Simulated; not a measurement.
Entries from a set of simulations; values are calculated unless marked as measured.

```
How Ru(0001) screens a field
1.0
     2.70000    0.00000    0.00000
     1.35000    2.33827    0.00000
     0.00000    0.00000   30.83040
Ru
7
Direct
  0.00000 0.00000 0.29192
  0.66667 0.66667 0.36128
  0.00000 0.00000 0.43064
  0.66667 0.66667 0.50000
  0.00000 0.00000 0.56936
  0.66667 0.66667 0.63872
  0.00000 0.00000 0.70808
# method: plane-wave DFT, LDA, built-in PAW (and 1 further level or step)
# program: unnamed code
# settings of one run: cutoff 420 eV, 24×24×1 k-mesh, Fermi-Dirac occupations, smearing width 0.1 eV, metal Ru, face 0001, 7 layers
# cost: 10 runs, 2.7 min in all on 4 threads of AMD EPYC 9R14 (Zen 4), shared host (the runs of this entry)
# notes: The program’s warnings: bands taken in and xc potential rough in thin density. The atoms are held at bulk positions with the tabulated experimental lattice constant.
# work function: 5.43 eV
# image plane, upper face: 1.77 Å
# induced electrons on the upper face over ε₀E: -1.00
# equivalent conductor thickness p/(ε₀AE): 16.4 Å
# inner field over outer field: 1.9e-4
```

[Logs are printed without paths, hosts, clocks, repeated set-up lines and the standing remarks that a program may print on its own settings, such as how far it seeks lower states.]

[Hosts, paths, dates, database ids (printed as entryN), source tags and the programs' standing remarks are cut or masked in the printed files.]

[Maps of the electrostatic potential energy from the program leave out the sawtooth potential of an applied field or a dipole correction, so their vacuum need not be flat; planar profiles and work functions include it.]
